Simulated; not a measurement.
# Quasiparticle gap of MoTe2/MoTe2/MoTe2 (multilayer of trigonal-prismatic sheets), part 3 of 3

How far does one-shot GW move the PBEsol gap of MoTe2/MoTe2/MoTe2 (multilayer of trigonal-prismatic sheets)?

PBEsol, then G0W0 on it, plane waves, PAW. Known limits of the many-body steps: not at the basis limit; coarse mesh for a sheet; no spin-orbit coupling.

So far. Step 3 (The PBEsol band structure): The gap is indirect, with the least direct gap 0.56 eV higher. Step 4 (G0W0 on the 9×9×1 mesh): The gap on the mesh goes from 0.64 eV to 0.94 eV, a correction of +0.30 eV. Between the two edge states, bare exchange in place of the xc potential would open the gap by 3.98 eV, and correlation takes back 3.68 eV. The start differs from the 0.53 eV found before because this mesh misses an edge.

## 5. What spin-orbit coupling does to the gap

The many-body steps leave out spin-orbit coupling, so its effect is taken from a two-component run, with twice the bands.

This step: DFT, PBEsol with spin-orbit coupling, plane waves, PAW.

The input, input.yaml:

```yaml
crystal:
  lattice:
    - [3.4374752561, 0.0, 0.0]
    - [-1.7187376281, 2.9769408967, 0.0]
    - [0.0, 0.0, 57.1]
  atoms:
    - { symbol: Mo, position: [0.3333333333, 0.6666666667, 0.3832689215] }
    - { symbol: Te, position: [0.6666666667, 0.3333333333, 0.4151172609] }
    - { symbol: Te, position: [0.6666666667, 0.3333333333, 0.3514869181] }
    - { symbol: Mo, position: [0.6666666667, 0.3333333333, 0.5] }
    - { symbol: Te, position: [0.3333333333, 0.6666666667, 0.5317733712] }
    - { symbol: Te, position: [0.3333333333, 0.6666666667, 0.4682266288] }
    - { symbol: Mo, position: [0.3333333333, 0.6666666667, 0.6167310785] }
    - { symbol: Te, position: [0.6666666667, 0.3333333333, 0.6485130819] }
    - { symbol: Te, position: [0.6666666667, 0.3333333333, 0.5848827391] }
  periodic: [true, true, false]
kpoints:
  mp_grid: { grid: [6, 6, 1] }
  band_path:
    path:
      - [0.0, 0.0, 0.0]
      - [0.5, 0.0, 0.0]
      - [0.3333333333, 0.3333333333, 0.0]
      - [0.0333333333, 0.0333333333, 0.0]
      - [0.2, 0.2, 0.0]
    npoints: 1
hamiltonian:
  xc: pbesol
scf:
  occupations: { method: fermi_dirac, width: 0.02 }
  n_extra_bands: 14
magnetization:
  noncollinear: true
  spin_orbit: true
output:
  eigenvalues: true
  forces: true
  stress: true
```

Command:

```
$ dft run input.yaml --threads 3 --pin off --max-ram 92160MiB --backend cuda --events-out ev --progress --plain --runs-dir out --devices 1 --max-vram 13GiB
```

Numbers of over 12 decimals in the logs are rounded to 6 here.

Output:

```text
[...]
GPUs: using 1 of 1 available (devices: 1).
[...]
non-collinear run that drives no moment, with spin-orbit: no starting moment large enough to seed its density (crystal.atoms[].spin), no starting occupations that ask for one, no magnetisation constraint and no magnetic field, so the semilocal B_xc is pinned to zero
[...]
GPU FFT provider: cuFFT
GPU libraries: cuBLAS 13.8.2, cuFFT 12.4.0, cuSOLVER 12.3.4
Crystal: 9 atoms, lattice volume = 584.313 Å³
Basis set: ecut = 420 eV, 11351 PW (Γ), exchange–correlation on 48×48×768 points (8 copies of the dense FFT grid, shifted against one another)
Bands: 152, of which v1, the nominal top of the filled ones, is band 138 counted from 1 (137 counted from 0)
Symmetry: 12 space group operations + 12 with time reversal
[...]
k-points: 7 of 36 (time reversal used)
Projection manifold: j_resolved (fully-relativistic pseudo-atomic orbitals)
[...]
GPU buffer pool allocated for 221184 grid points (all kernels)
[...]
SCF iter   1: F=—  HF=-56125.304554 eV  |F-HF|=—  |Δ(HF+E_count)|=         —  Δρ=3.01e-2  dr2=6.95e0  dr2_m=0.00e0 (ungated)  ethr=3.10e-3  |M|=0.00e0 ∫|m|=0.00e0 μB  |m|>n=0.0e0 m-floor=0.0e0 τ_xc=0.0e0  β_m=0.30  ⟨swp⟩=12.1  Hψ=7286  notcnv=0
[...]
spin=Noncollinear: Resta preconditioning applied to the charge; magnetization (m_x, m_y, m_z) channels mix plain (no charge-response kernel on spin).
[...]
site 6: m = (+0.0000, +0.0000, +0.0000) μB, |m| = 0.0000 μB  (R = 1.11 Å)
  site 7: m = (+0.0000, +0.0000, +0.0000) μB, |m| = 0.0000 μB  (R = 1.11 Å)
  site 8: m = (+0.0000, +0.0000, +0.0000) μB, |m| = 0.0000 μB  (R = 1.11 Å)
Free energy (F): -56123.186958 eV
[...]
Internal energy: -56123.186958 eV  (E = F + TS)
E sigma→0 (E₀):  -56123.186958 eV
Fermi energy:    -4.232501 eV
[...]
--- Forces (eV/Å), atoms counted from 1 ---
  atom   1  Mo     0.00000000    -0.00000000    -0.09021396
  atom   2  Te    -0.00000000     0.00000000    -0.03391218
  atom   3  Te     0.00000000     0.00000000    -0.13131094
  atom   4  Mo     0.00000000     0.00000000     0.00000000
  atom   5  Te     0.00000000    -0.00000000     0.00162995
  atom   6  Te     0.00000000    -0.00000000    -0.00162995
  atom   7  Mo     0.00000000    -0.00000000     0.09021396
  atom   8  Te    -0.00000000     0.00000000     0.13131094
  atom   9  Te    -0.00000000     0.00000000     0.03391218
  max |Σ_I F_I| component: 2.78e-17 eV/Å
--- 2D stress c σ (N/m, compression-positive) ---
        7.403033       0.000000       0.000000
       -0.000000       7.403033       0.000000
        0.000000       0.000000       0.000000
  P = ½ c Tr σ = 7.4030 N/m
--- Band table (eV; the first three rows and the last of 7) ---
  k-point 0: bands = [... 134 lower, -4.5866, -4.5866, -4.5505, -4.5505, -1.9608 (-1.9608°), -1.9608 (-1.9608°), -1.8910 (-1.8910°), -1.8910 (-1.8910°), ... 10 higher]
  k-point 1: bands = [... 134 lower, -5.0794, -5.0794, -4.9390, -4.9390, -2.7972, -2.7972, -2.7235, -2.7235, ... 10 higher]
  k-point 2: bands = [... 134 lower, -5.3260, -5.3260, -5.2502, -5.2502, -3.4935, -3.4935, -3.3054, -3.3054, ... 10 higher]
  k-point 6: bands = [... 134 lower, -5.0261, -4.8283, -4.7486, -4.7074, -3.6903, -3.6786, -3.5586, -3.5582, ... 10 higher]
  ° read free of the cell's end (the report's vacuum.weakly_bound_levels)
[key lines of the parts left out:]
SCF converged after 13 iterations
Magnetization: |M| = 0.0000 μB,  M = (+0.0000, +0.0000, +0.0000) μB
```

Wall time 13 s (1 × NVIDIA H100 80GB HBM3 (shared by 6 runs) with 3 threads of AMD EPYC 7R13 (Zen 3), shared host); peak memory 1.4 GiB.

This step gave:

- gap: 0.5466 eV
- valence top at: Γ
- conduction bottom at: k = (0.200, 0.200, 0.000)
- least direct gap: 1.017 eV
- cell height: 57.10 Å
- thickness between outer atoms: 16.96 Å
- ionisation potential (top face): 4.550 eV
- electron affinity (top face): 4.004 eV

The gap stands +0.02 eV against PBEsol.

With spin-orbit coupling the PBEsol gap goes from 0.530 eV to 0.547 eV, a change of +0.016 eV, read at the same corners and edge points and on the mesh. Added to the G0W0 gap, 0.833 eV (0.944 eV on the mesh, less 0.111 eV for edges off it), it gives 0.850 eV.

## 6. Results

| Property | Result |
| --- | --- |
| PBEsol gap | 0.53 eV, indirect |
| G0W0 gap on the mesh | 0.94 eV, from k = Γ to k = (0.222, 0.222, 0.000) |
| G0W0 gap over the zone (rigid shift) | 0.83 eV |
| with the spin-orbit change | 0.85 eV |
| GW settings | 9×9×1 mesh, 777 empty bands, screening to 70 eV |
| known limits | not at the basis limit; coarse mesh for a sheet |

**Reading.** The correction moves the gap on the mesh from 0.64 eV to 0.94 eV (+0.30 eV): the valence edge shifts by +0.23 eV and the conduction edge by +0.53 eV on the run's own scale; in a sheet such absolute shifts are far from their band limit. Z is 0.73 and 0.73 at the edges, as usual for well-defined quasiparticles. The GW step took 4.6 min, about 34 times the 8.1 s of the PBEsol step. The run is at finite bands, cutoff and mesh; with a second rung (379 bands and 38 eV gave 0.88 eV, 846 bands and 70 eV 0.94 eV), a line in one over the bands estimates the limit at 1.00 eV on this mesh. The mesh in the plane is coarse for a sheet; gap and any exciton binding can still move on denser ones.

[Paths, hosts, dates, memory and timing lines, banners, echoed tables and standing remarks are left out of the program output.]

[Logs are printed without paths, hosts, clocks, repeated set-up lines and the standing remarks that a program may print on its own settings, such as how far it seeks lower states.]

[Runs of the session that timed out or met a known fault of the program may be left out.]

[Cells called generated may have been cut or substituted from an entry of the Crystallography Open Database or the Materials Project.]

[Hosts, paths, dates, database ids (printed as entryN), source tags and the programs' standing remarks are cut or masked in the printed files.]
